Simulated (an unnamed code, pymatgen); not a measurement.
# Indexing a powder pattern

The list is the powder pattern of one crystalline phase, taken with neutrons of λ = 2.52 Å. It contains Ag, Co and S. Its calculated density is 5.50 g/cm³.

The pattern is calculated, not measured: kinematic powder neutron diffraction, constant wavelength, bound coherent scattering lengths of natural elements, Lorentz factor 1/(sin² θ cos θ), nuclear scattering alone (pymatgen; isotropic B of 0.66 Å² (Ag), 0.69 Å² (Co) and 0.81 Å² (S)). Listed are lines of intensity 0.5 or more between 10° and 80°.

```csv
2θ (°),I
41.724,15.8
51.098,10.1
52.256,100.0
55.627,24.8
64.577,17.2
68.016,0.6
76.604,63.1
```

Q: What are the crystal system, the lattice parameters and the possible space groups?

The lines index on hexagonal axes, where 1/d² = 4(h² + hk + k²)/(3a²) + l²/c². Least squares over the listed lines gives 4/(3a²) = 0.117161 and 1/c² = 0.004993 Å⁻².

```
2θ (°)  1/d² obs  hkl  1/d² calc
41.724   0.07988  004    0.07988
51.098   0.11716  100    0.11716
52.256   0.12215  101    0.12215
55.627   0.13713  102    0.13713
64.577   0.17974  006    0.17974
68.016   0.19704  104    0.19704
76.604   0.24198  105    0.24198
```

Cell: a = 3.3735 Å, c = 14.1525 Å; volume 139.5 Å³.

In the true structure no condition holds for general hkl: the lattice is primitive. Further conditions: hhl: l=2n (conditions on zones mark glide planes, those on rows screw axes). Absences alone leave P31c, P-31c, P6_3mc, P-62c and P6_3/mmc; intensities must choose among them. Among the listed lines only 004 and 100 break -h+k+l=3n, so the primitive lattice rests on few lines.

The cell's mass is ρV/1.6605 = 462 u, which 2 × CoAgS2 (230.93 u each) matches.

The structure behind the pattern is CoAgS2 in P6_3/mmc (no. 194):

```
site  atom    x    y       z
  2c    Ag  1/3  2/3     1/4
  2a    Co    0    0       0
  4f     S  1/3  2/3  0.0801
```

A made-up structure: cell and coordinates come from a PBE relaxation of a made-up starting structure.

Measured cost of the runs behind these results (CoAgS2), all on 4 threads of AMD EPYC 9B45 (Zen 5), shared host:

| program | run | level | atoms | k-mesh | cutoff | wall time |
| --- | --- | --- | --- | --- | --- | --- |
| pymatgen | neutron powder pattern | – | – | – | – | 0.81 s |
| unnamed code | cell relaxation | PBE, spin-polarised | 8 | 9×9×2 | 420 eV | 19 s |

[Logs are printed without paths, hosts, clocks, repeated set-up lines and the standing remarks that a program may print on its own settings, such as how far it seeks lower states.]

[A formula made up here can match a known compound.]
